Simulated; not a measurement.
## 3-layer honeycomb ZnO (AA') in a perpendicular field

Wanted: the out-of-plane response of the 3-layer honeycomb ZnO (AA'). A positive field points along +c.

Program: an electronic-structure code. Level of theory: plane-wave DFT, PBE-D3(BJ), built-in PAW. Results are calculated unless marked as measured.

## (1) Set-up

The cell holds 6 atoms: 3 O and 3 Zn. Cell: a = 3.290 Å, b = 3.290 Å, c = 42.600 Å, α = 90.0°, β = 90.0°, γ = 120.0°. Regions: layer 1: honeycomb ZnO, 2 atoms (1 O and 1 Zn); layer 2: honeycomb ZnO, 2 atoms (1 O and 1 Zn); layer 3: honeycomb ZnO, 2 atoms (1 O and 1 Zn). Vacuum lies along c.

## (2) Relaxing the slab

The starting cell is a guess, so the in-plane lattice and the atoms are relaxed first, with the slab cut off from its images along the normal.

Input file input.yaml:

```yaml
crystal:
  lattice:
    - [3.29, 0.0, 0.0]
    - [-1.645, 2.8492235785, 0.0]
    - [0.0, 0.0, 42.6000000002]
  atoms:
    - { symbol: O, position: [0.6666666667, 0.3333333333, 0.4319248826] }
    - { symbol: Zn, position: [0.3333333333, 0.6666666667, 0.4319248826] }
    - { symbol: O, position: [0.3333333333, 0.6666666667, 0.5] }
    - { symbol: Zn, position: [0.6666666667, 0.3333333333, 0.5] }
    - { symbol: O, position: [0.6666666667, 0.3333333333, 0.5680751174] }
    - { symbol: Zn, position: [0.3333333333, 0.6666666667, 0.5680751174] }
  periodic: [true, true, false]
kpoints:
  mp_grid: { grid: [12, 12, 1] }
hamiltonian:
  xc: pbe
  dispersion: d3bj
scf:
  occupations: { method: fermi_dirac, width: 0.05 }
  convergence: { dr2_threshold: 1.0e-09 }
relax:
  f_tol: 0.004
  max_steps: 90
  cell: {}
output:
  write_potential: true
  write_density: true
  volumetric_format: npy
```

Started as:

```sh
> dft run input.yaml --threads 2 --pin off --max-ram 3072MiB --backend cpu --events-out ev --progress --plain --runs-dir out
```

Numbers of over 12 decimals in the logs are rounded to 6 here.

What it wrote:

```text
Warning: relax.cell: scf.convergence.dr2_threshold = 1e-9 eV is looser than the 2.40346098305e-10 eV advised for a relaxation that steers and ends on the stress (1e-10 eV for each atom of the cell: 6, times the square of relax.cell.stress_2d_tol = 0.05 N/m over 15.8 Å (the atoms' height at the walk's start and 5 Å past either face), 3.165e-2 GPa, over a crystal's default 0.05). What an SCF threshold leaves in a stress goes as its square root, and in the free energy as the threshold itself, and one threshold admits the most on a small cell: [figures from the program's tests cut] Set scf.convergence.dr2_threshold to 2.40346098305e-10 eV or tighter. [rest of the remark cut]
Engine: dft, x86_64-unknown-linux-gnu
Pseudopotentials: kind: paw
Pseudopotential: O, paw, valence charge 6, recommended cutoff 420 eV (normal), O.paw
Pseudopotential: Zn, paw, valence charge 12, recommended cutoff 420 eV (normal), Zn.paw
Functional definition: PBE
  parameter kappa = 0.804
  parameter beta = 0.066725
  exchange = pbe_x(kappa = kappa, mu = beta*pi^2/3)
  correlation = pbe_c(beta = beta)
Crystal: 6 atoms, lattice volume = 399.330 Å³
Basis set: ecut = 420 eV, 7955 PW (Γ), exchange–correlation on 48×48×576 points (8 copies of the dense FFT grid, shifted against one another)
Bands: 33, of which v1, the nominal top of the filled ones, is band 27 counted from 1 (26 counted from 0)
Symmetry: 12 space group operations
Space group: P-6m2 (ITA 187), of the structure as read, at distance tolerance 7.4e-5 Å
k-points: 19 of 144 (time reversal used)
Non-local potential: O, projectors of the file, l = 0: 2, l = 1: 2, l = 2: 1
Non-local potential: Zn, projectors of the file, l = 0: 2, l = 1: 2, l = 2: 3, l = 3: 1
PAW form: soft (Blöchl's): semilocal exchange-correlation on the pseudo side does not see the compensation charge
PAW one-centre angular grid: O, 110 points (default); XC on 64 Gauss nodes
PAW one-centre angular grid: Zn, 590 points (default); XC on 64 Gauss nodes
Initial density: superposition of atomic densities (neutral atoms: chi_scale 0, normalization atom), corrected by the library's trained network
Initial wavefunctions: pseudopotential atomic-orbital guess
Functional: x = pbe(κ = 0.804, μ = 0.219515), c = pbe(β = 0.066725)
SCF iter   1: F=—  HF=-11660.452202 eV  |F-HF|=—  |Δ(HF+E_count)|=         —  Δρ=2.00e-3  dr2=1.49e-2  ethr=1.77e-3  ⟨swp⟩=13.1  Hψ=4181  notcnv=0
preconditioner: auto → Resta (q_TF=auto, 1.955 Å⁻¹)  ε∞=2.4  [insulator: Δε(μ)=1.162 eV  Ē_g=11.372 eV  σ=0.050 eV  W_gap=1.00  n_scr=26 (ndim 8)  ℏωp=13.7 eV  f_vac=0.778  D(μ)=0.00/eV (n_scr^D=0)  ε∞_Penn≈2.4  vacuum switching on, ρ_ref=9.4e-3 e/Å³]
SCF iter   2: F=—  HF=-11660.452298 eV  |F-HF|=—  |Δ(HF+E_count)|=   9.63e-5  Δρ=5.06e-4  dr2=7.74e-4  ethr=2.76e-5  ⟨swp⟩=2.9  Hψ=1659  notcnv=0  defer=32
SCF iter   3: F=—  HF=-11660.452659 eV  |F-HF|=—  |Δ(HF+E_count)|=   3.61e-4  Δρ=4.23e-4  dr2=4.98e-4  ethr=1.43e-6  ⟨swp⟩=2.7  Hψ=1288  notcnv=0  defer=32
SCF iter   4: F=—  HF=-11660.452928 eV  |F-HF|=—  |Δ(HF+E_count)|=   2.69e-4  Δρ=1.02e-4  dr2=3.71e-5  ethr=9.22e-7  ⟨swp⟩=2.7  Hψ=1282  notcnv=0  defer=32
SCF iter   5: F=—  HF=-11660.453126 eV  |F-HF|=—  |Δ(HF+E_count)|=   1.97e-4  Δρ=7.39e-5  dr2=1.75e-5  ethr=6.87e-8  ⟨swp⟩=2.6  Hψ=1318  notcnv=0  defer=32
SCF iter   6: F=—  HF=-11660.453126 eV  |F-HF|=—  |Δ(HF+E_count)|=   4.03e-7  Δρ=1.83e-5  dr2=1.23e-6  ethr=3.24e-8  ⟨swp⟩=2.5  Hψ=1152  notcnv=0  defer=32
SCF iter   7: F=—  HF=-11660.453128 eV  |F-HF|=—  |Δ(HF+E_count)|=   1.97e-6  Δρ=8.52e-6  dr2=2.04e-7  ethr=2.27e-9  ⟨swp⟩=3.1  Hψ=1427  notcnv=0  defer=32
SCF iter   8: F=—  HF=-11660.453128 eV  |F-HF|=—  |Δ(HF+E_count)|=   2.37e-8  Δρ=3.71e-6  dr2=3.61e-8  ethr=3.77e-10  ⟨swp⟩=2.3  Hψ=1150  notcnv=0  defer=32
SCF iter   9: F=—  HF=-11660.453128 eV  |F-HF|=—  |Δ(HF+E_count)|=   4.87e-8  Δρ=1.13e-6  dr2=3.19e-9  ethr=6.69e-11  ⟨swp⟩=2.6  Hψ=1197  notcnv=0  defer=32
SCF iter  10: F=—  HF=-11660.453128 eV  |F-HF|=—  |Δ(HF+E_count)|=   3.73e-8  Δρ=5.72e-7  dr2=1.14e-9  ethr=1.85e-12  ⟨swp⟩=9.9  Hψ=4904  notcnv=0
SCF iter  11: F=-11660.453128 eV  HF=-11660.453128 eV  |F-HF|=1.82e-11  |Δ(HF+E_count)|=  1.31e-10  Δρ=2.71e-7  dr2=2.15e-10  ethr=1.85e-12  ⟨swp⟩=8.7  Hψ=4182  notcnv=0
SCF 1 converged in 11 iterations: F = -11660.453128 eV  dr2 = 2.15e-10
  greatest PAW one-centre occupation: 0.988 electrons in one spin orbital (limit 2), on the Zn atom at site 5 (counted from 0), in its partial waves of l = 2
relax step   1: F+E_penalty+E_count = -11660.45312814 eV  Δ(F+E_penalty+E_count) = +0.000e0 eV  max|allowed force component| = 2.951e-1 eV/Å  Δτ_max = 0.0000 Å  P = +0.306 N/m  Ω = 399.330 Å³  fix = [c, alpha, beta]  reactions: c +0.000 N/m  (11 SCF iters, accepted)
Crystal: 6 atoms, lattice volume = 399.578 Å³
Initial density: handed on by an earlier stage of this run
Initial wavefunctions: those handed on with the density
iter 1 solved again at ethr=3.37e-4 eV; its pass at ethr=3.10e-3 eV (dr2=1.82e-1 eV) is discarded
SCF iter   1: F=—  HF=-11660.615215 eV  |F-HF|=—  |Δ(HF+E_count)|=         —  Δρ=8.95e-3  dr2=1.84e-1  ethr=3.37e-4  ⟨swp⟩=2.2  Hψ=4364  notcnv=0
preconditioner: auto → Resta (q_TF=auto, 1.954 Å⁻¹)  ε∞=2.4  [insulator: Δε(μ)=1.200 eV  Ē_g=11.560 eV  σ=0.050 eV  W_gap=1.00  n_scr=26 (ndim 8)  ℏωp=13.7 eV  f_vac=0.791  D(μ)=0.00/eV (n_scr^D=0)  ε∞_Penn≈2.4  vacuum switching on, ρ_ref=9.7e-3 e/Å³]
SCF iter   2: F=—  HF=-11660.579015 eV  |F-HF|=—  |Δ(HF+E_count)|=   3.62e-2  Δρ=4.24e-3  dr2=3.16e-2  ethr=3.37e-4  ⟨swp⟩=3.2  Hψ=1157  notcnv=0
SCF iter   3: F=—  HF=-11660.579172 eV  |F-HF|=—  |Δ(HF+E_count)|=   1.58e-4  Δρ=2.00e-3  dr2=1.22e-2  ethr=5.86e-5  ⟨swp⟩=2.8  Hψ=1242  notcnv=0
SCF iter   4: F=—  HF=-11660.577046 eV  |F-HF|=—  |Δ(HF+E_count)|=   2.13e-3  Δρ=7.48e-4  dr2=1.65e-3  ethr=2.25e-5  ⟨swp⟩=3.0  Hψ=1473  notcnv=0  defer=5
SCF iter   5: F=—  HF=-11660.577006 eV  |F-HF|=—  |Δ(HF+E_count)|=   4.03e-5  Δρ=1.99e-4  dr2=1.16e-4  ethr=3.06e-6  ⟨swp⟩=2.4  Hψ=1273  notcnv=0  defer=9
SCF iter   6: F=—  HF=-11660.577011 eV  |F-HF|=—  |Δ(HF+E_count)|=   4.87e-6  Δρ=7.35e-5  dr2=1.60e-5  ethr=2.14e-7  ⟨swp⟩=2.9  Hψ=1341  notcnv=0  defer=9
SCF iter   7: F=—  HF=-11660.577164 eV  |F-HF|=—  |Δ(HF+E_count)|=   1.53e-4  Δρ=2.66e-5  dr2=2.22e-6  ethr=2.97e-8  ⟨swp⟩=2.5  Hψ=1281  notcnv=0  defer=9
SCF iter   8: F=—  HF=-11660.577163 eV  |F-HF|=—  |Δ(HF+E_count)|=   4.95e-7  Δρ=1.01e-5  dr2=3.35e-7  ethr=4.11e-9  ⟨swp⟩=2.5  Hψ=1175  notcnv=0  defer=10
[...]
relax step   7: F+E_penalty+E_count = -11660.75103586 eV  Δ(F+E_penalty+E_count) = -1.952e-3 eV  max|allowed force component| = 1.031e-2 eV/Å  Δτ_max = 0.0040 Å  P = +0.569 N/m  Ω = 412.866 Å³  energy of the carried Pulay correction = -9.458e-3 eV  fix = [c, alpha, beta]  reactions: c +0.000 N/m  (10 SCF iters, accepted)
relax step   8: F+E_penalty+E_count = -11660.75060734 eV  Δ(F+E_penalty+E_count) = +4.285e-4 eV  max|allowed force component| = 8.372e-4 eV/Å  Δτ_max = 0.0064 Å  P = +0.002 N/m  Ω = 414.458 Å³  energy of the carried Pulay correction = -1.055e-2 eV  fix = [c, alpha, beta]  reactions: c +0.000 N/m  (8 SCF iters, accepted)
relax step   9: F+E_penalty+E_count = -11660.76427742 eV  Δ(F+E_penalty+E_count) = -1.367e-2 eV  max|allowed force component| = 1.153e-3 eV/Å  Δτ_max = 0.0000 Å  P = +0.277 N/m  Ω = 414.458 Å³  fix = [c, alpha, beta]  reactions: c +0.000 N/m  stress off target by 2.77e-1 N/m on what of the cell is left free  SCF on the basis re-selected at this cell (its energy is not comparable with the rows above)  (9 SCF iters)
relax step  10: F+E_penalty+E_count = -11660.76381629 eV  Δ(F+E_penalty+E_count) = +4.611e-4 eV  max|allowed force component| = 8.269e-4 eV/Å  Δτ_max = 0.0041 Å  P = -0.000 N/m  Ω = 415.348 Å³  energy of the carried Pulay correction = -6.531e-4 eV  fix = [c, alpha, beta]  reactions: c +0.000 N/m  (8 SCF iters, accepted)
iter 1 solved again at ethr=5.76e-7 eV; its pass at ethr=3.10e-3 eV (dr2=3.11e-4 eV) is discarded
SCF iter   1: F=—  HF=-11660.762335 eV  |F-HF|=—  |Δ(HF+E_count)|=         —  Δρ=6.03e-5  dr2=3.54e-7  ethr=5.76e-7  ⟨swp⟩=5.1  Hψ=6812  notcnv=0
eigensolver tolerance schedule: the retry pair's looser diagonalisation over-reported the residual by 879.27 of it (diagonalisation noise at 0.20 of the residual, at the tolerance the schedule requests for it); recorded, not acted on — ethr = c·dr2/N_el stays at c = 1.0e-1
preconditioner: auto → Resta (q_TF=auto, 1.942 Å⁻¹)  ε∞=2.3  [insulator: Δε(μ)=1.336 eV  Ē_g=11.565 eV  σ=0.050 eV  W_gap=1.00  n_scr=26 (ndim 8)  ℏωp=13.4 eV  f_vac=0.805  D(μ)=0.00/eV (n_scr^D=0)  ε∞_Penn≈2.3  vacuum switching on, ρ_ref=9.7e-3 e/Å³]
SCF iter   2: F=—  HF=-11660.763601 eV  |F-HF|=—  |Δ(HF+E_count)|=   1.27e-3  Δρ=3.07e-5  dr2=1.60e-7  ethr=6.55e-10  ⟨swp⟩=4.0  Hψ=1996  notcnv=0
SCF iter   3: F=—  HF=-11660.764177 eV  |F-HF|=—  |Δ(HF+E_count)|=   5.76e-4  Δρ=1.26e-5  dr2=2.70e-8  ethr=2.96e-10  ⟨swp⟩=2.5  Hψ=1159  notcnv=0
SCF iter   4: F=—  HF=-11660.764412 eV  |F-HF|=—  |Δ(HF+E_count)|=   2.35e-4  Δρ=5.45e-7  dr2=7.39e-10  ethr=1.85e-12  ⟨swp⟩=18.7  Hψ=7155  notcnv=0
iter 5 met the thresholds in force, and the SCF goes on: an eigenvalue changes by 3.93 meV, over its tolerance of 1.04 meV (output.eigenvalues, Limitations)
SCF iter   5: F=-11660.764413 eV  HF=-11660.764412 eV  |F-HF|=5.00e-7  |Δ(HF+E_count)|=   1.19e-7  Δρ=2.71e-7  dr2=2.31e-10  ethr=1.37e-12  ⟨swp⟩=7.8  Hψ=4774  notcnv=0
iter 6 met the thresholds in force, and the SCF goes on: an eigenvalue changes by 6.08 meV, over its tolerance of 1.05 meV (output.eigenvalues, Limitations)
SCF iter   6: F=-11660.764413 eV  HF=-11660.764413 eV  |F-HF|=2.96e-7  |Δ(HF+E_count)|=   2.05e-7  Δρ=1.27e-7  dr2=4.36e-11  ethr=1.00e-12  ⟨swp⟩=8.6  Hψ=4322  notcnv=0
Mixer restart at iter 6: flushing history
SCF iter   7: F=-11660.764413 eV  HF=-11660.764413 eV  |F-HF|=8.37e-11  |Δ(HF+E_count)|=   2.96e-7  Δρ=1.70e-7  dr2=1.40e-10  ethr=1.00e-12  ⟨swp⟩=9.4  Hψ=4700  notcnv=0
SCF 11 converged in 7 iterations: F = -11660.764413 eV  dr2 = 1.40e-10
relax step  11: F+E_penalty+E_count = -11660.76441288 eV  Δ(F+E_penalty+E_count) = -5.966e-4 eV  max|allowed force component| = 8.399e-4 eV/Å  Δτ_max = 0.0000 Å  P = +0.004 N/m  Ω = 415.348 Å³  fix = [c, alpha, beta]  reactions: c +0.000 N/m  stress off target by 3.83e-3 N/m on what of the cell is left free  SCF on the basis re-selected at this cell (its energy is not comparable with the rows above)  (7 SCF iters)
basis re-selected at this cell: Δ(F+E_penalty+E_count) = -5.966e-4 eV, ΔP = +0.004 N/m vs the last step (what re-selecting the basis moved, of the pressure what is left beyond the Pulay correction that the steps carried, after the strain that the cell walked since its last selection, with what the two solves' SCF thresholds leave and, on support functions, any second-order correction that the steps lacked; it is no m [...]
WARN: The output density's exchange-correlation potential varies sharply where the density is thin. Do not read a vacuum level from v_tot or v_xc, or from such a field of the output density. On a cell that repeats whose density bears no net charge and no dipole along the vacuum's axis use v_es (v_loc + v_h of the components); under efield.dipole_correction with no amplitude use v_es + v_field, which holds any externa [...]
SCF converged after 7 iterations
an eigenvalue changed by more than its tolerance at an iteration that met the thresholds in force, so the SCF went on 2 times, its first undamped step at iteration 6: the last check found none over its tolerance
Free energy (F): -11660.764413 eV
Harris-Foulkes:  -11660.764413 eV  (|F-HF|=8.37e-11)
Internal energy: -11660.764413 eV  (E = F + TS)
E sigma→0 (E₀):  -11660.764413 eV
Entropy (-TS):   -0.000000 eV (-0.000 meV/atom)
Fermi energy:    -4.767698 eV
--- Per-component energies (eV) ---
  E_band       = -583.765625
  E_kinetic    = 915.620933
  E_local      = -233610.829977  (includes V_loc(G=0)·N_el)
  E_nonlocal   = 2002.007642
  E_hartree    = 115930.423383
  E_xc         = -629.069193
  E_vxc        = -433.508584  (∫ρ·V_xc dr)
  E_paw        = -5969.921545  (= ΣΔE_a)
  E_vpaw       = -1317.906800  (= ΣTr[D̂ρ^β])
  E_aug_tail   = 0.006198  (compensation charges beyond the density's cutoff)
  E_ewald      = 109701.996334
  E_disp       = -0.998188  (pairwise vdW)
  E_smearing   = -0.000000  (= −TS)
  E_closure    = -0.000000  (closes the sum)
  Σ components = -11660.764413   (vs F -11660.764413, Δ=0.00e0)
--- Forces (eV/Å), atoms counted from 1 ---
  atom   1  O      0.00000000     0.00000000     0.00083994
  atom   2  Zn    -0.00000000    -0.00000000     0.00072980
  atom   3  O      0.00000000     0.00000000     0.00000000
  atom   4  Zn     0.00000000     0.00000000     0.00000000
  atom   5  O      0.00000000     0.00000000    -0.00083994
  atom   6  Zn    -0.00000000    -0.00000000    -0.00072980
  max |Σ_I F_I| component: 1.48e-16 eV/Å
--- 2D stress c σ (N/m, compression-positive) ---
        0.003831       0.000000       0.000000
        0.000000       0.003831       0.000000
        0.000000       0.000000       0.000000
  P = ½ c Tr σ = 0.0038 N/m
--- Band table (eV; the first three rows and the last of 19) ---
  k-point 0: bands = [... 23 lower, -5.5795, -5.5795, -5.4653, -5.4653, -4.1290, -2.8228, -1.2391, -0.1489, ... 2 higher]
  k-point 1: bands = [... 23 lower, -5.8464, -5.7246, -5.6869, -5.5596, -3.6762, -2.6014, -1.0804, -0.0207, ... 2 higher]
  k-point 2: bands = [... 23 lower, -6.2955, -5.9795, -5.9496, -5.8202, -2.8352, -2.0656, -0.7035, 0.3555, ... 2 higher]
  k-point 18: bands = [... 23 lower, -8.3307, -6.6164, -6.4946, -5.8589, 1.5996, 1.6112, 2.1916, 2.5072, ... 2 higher]
  the weakly bound empty levels are not read free of the cell's end (no_gap_told)
--- Relaxed structure (9 steps of the walk, 7 accepted, 2 SCFs on fresh bases) ---
  F+E_penalty+E_count = -11660.76441288 eV   max|allowed force component| = 8.399e-4 eV/Å   (the final SCF, on the basis selected at the relaxed cell)
  cell:  # Å, volume = 415.3478 Å³
    - [3.355335, 0.0, 0.0]
    - [-1.677667, 2.905805, 0.0]
    - [0.0, 0.0, 42.6000000002]
  atoms:
    - { symbol: O, position: [0.666667, 0.333333, 0.444325] }
    - { symbol: Zn, position: [0.333333, 0.666667, 0.445585] }
    - { symbol: O, position: [0.333333, 0.666667, 0.5] }
    - { symbol: Zn, position: [0.666667, 0.333333, 0.5] }
    - { symbol: O, position: [0.666667, 0.333333, 0.555675] }
    - { symbol: Zn, position: [0.333333, 0.666667, 0.554415] }
```

Run time: 6.7 min. Hardware: 2 threads of Intel Xeon at 2.50GHz (Skylake/Cascade Lake), shared host; peak memory 0.68 GiB; 11 min of CPU time.

Relaxation path:

```
step  energy less that of the first step (eV)  largest force component (eV/Å)  volume (Å³)
   1                                   0.0000                          0.2951       399.33
   2                                  -0.1240                          0.2206       399.58
   3                                  -0.2373                          0.1460       405.04
   4                                  -0.2960                          0.0499       410.80
   5                                  -0.2741                          0.0971       422.44
   6                                  -0.2926                          0.1519       414.35
   7                                  -0.2979                          0.0103       412.87
   8                                  -0.2975                          0.0008       414.46
  9*                                  -0.3111                          0.0012       414.46
  10                                  -0.3107                          0.0008       415.35
 11*                                  -0.3113                          0.0008       415.35
```

Relaxation steps marked * repeat the geometry before them on a plane-wave basis chosen anew for their cell, so energy and pressure can jump there. Relaxation steps 5, 6 were tried and not accepted.

Forces are held to the 12 operations that the run works with; a distortion that breaks them can't arise in this run.

| cell as run | before | after | change |
| --- | --- | --- | --- |
| a (Å) | 3.290 | 3.355 | +2.0 % |
| b (Å) | 3.290 | 3.355 | +2.0 % |

The atoms that moved most (Å, along periodic axes as changes of fractional coordinates times the final cell, across vacuum about the mean position):

| atom | dx | dy | dz | length |
| --- | --- | --- | --- | --- |
| Zn6 | 0.000 | 0.000 | -0.582 | 0.582 |
| Zn2 | 0.000 | 0.000 | 0.582 | 0.582 |
| O5 | 0.000 | 0.000 | -0.528 | 0.528 |
| O1 | 0.000 | 0.000 | 0.528 | 0.528 |

Final coordinates:

```xyz
6
Lattice="3.3553 0.0000 0.0000 -1.6777 2.9058 0.0000 0.0000 0.0000 42.6000" Properties=species:S:1:pos:R:3
O     1.6777    0.9686   18.9282
Zn    0.0000    1.9372   18.9819
O     0.0000    1.9372   21.3000
Zn    1.6777    0.9686   21.3000
O     1.6777    0.9686   23.6718
Zn    0.0000    1.9372   23.6181
```

The lattice constant a goes from 3.290 to 3.355 Å.

(Part 1 of 3 ends here.)

[Logs are printed without paths, hosts, clocks, repeated set-up lines and the standing remarks that a program may print on its own settings, such as how far it seeks lower states.]

[Hosts, paths, dates, database ids (printed as entryN), source tags and the programs' standing remarks are cut or masked in the printed files.]

[Maps of the electrostatic potential energy from the program leave out the sawtooth potential of an applied field or a dipole correction, so their vacuum need not be flat; planar profiles and work functions include it.]
